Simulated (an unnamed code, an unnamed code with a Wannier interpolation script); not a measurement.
Planning a run of the unnamed code on Si2MoN4 (MoSi2N4-type monolayer). The input:

```yaml
crystal:
  lattice:
    - [2.8899029697, 0.0, 0.0]
    - [-1.4449514849, 2.5027293863, 0.0]
    - [0.0, 0.0, 37.1]
  atoms:
    - { symbol: Mo, position: [0.0, 0.0, 0.5] }
    - { symbol: "N", position: [0.3333333333, 0.6666666667, 0.5332982586] }
    - { symbol: "N", position: [0.3333333333, 0.6666666667, 0.4667017414] }
    - { symbol: Si, position: [0.3333333333, 0.6666666667, 0.580201143] }
    - { symbol: Si, position: [0.3333333333, 0.6666666667, 0.419798857] }
    - { symbol: "N", position: [0.6666666667, 0.3333333333, 0.593910376] }
    - { symbol: "N", position: [0.6666666667, 0.3333333333, 0.406089624] }
  periodic: [true, true, false]
kpoints:
  mp_grid: { grid: [12, 12, 1] }
  band_path:
    path:
      - [0, 0, 0]
      - [0.5, 0, 0]
      - [0.3333333333333, 0.3333333333333, 0]
      - [0, 0, 0]
    npoints: 10
hamiltonian:
  xc: pbesol
scf:
  occupations: { method: fermi_dirac, width: 0.02 }
  n_extra_bands: 131
output:
  eigenvalues: true
  fatbands: true
  write_density: true
  write_potential: true
  elf: true
  volumetric_format: npy
```

```sh
dft run input.yaml --threads 3 --pin off --max-ram 92160MiB --backend cuda --events-out ev --progress --plain --runs-dir out --devices 1 --max-vram 13GiB  # rebuilt from the run's record
```

Q: How long will it take on 1 × NVIDIA H100 80GB HBM3 (shared by 6 runs) with 3 threads of AMD EPYC 7R13 (Zen 3), shared host, and how much memory?

It took 21 s; on shared hardware allow 11 s to 43 s. Peak host memory was 1.2 GiB. The sizes that set the cost: 5259 plane waves a state, 19 irreducible k points and 9 SCF cycles.

[Paths, hosts, dates, memory and timing lines, banners, echoed tables and standing remarks are left out of the program output.]

[Logs are printed without paths, hosts, clocks, repeated set-up lines and the standing remarks that a program may print on its own settings, such as how far it seeks lower states.]

[Runs of the session that timed out or met a known fault of the program may be left out.]

[Hosts, paths, dates, database ids (printed as entryN), source tags and the programs' standing remarks are cut or masked in the printed files.]
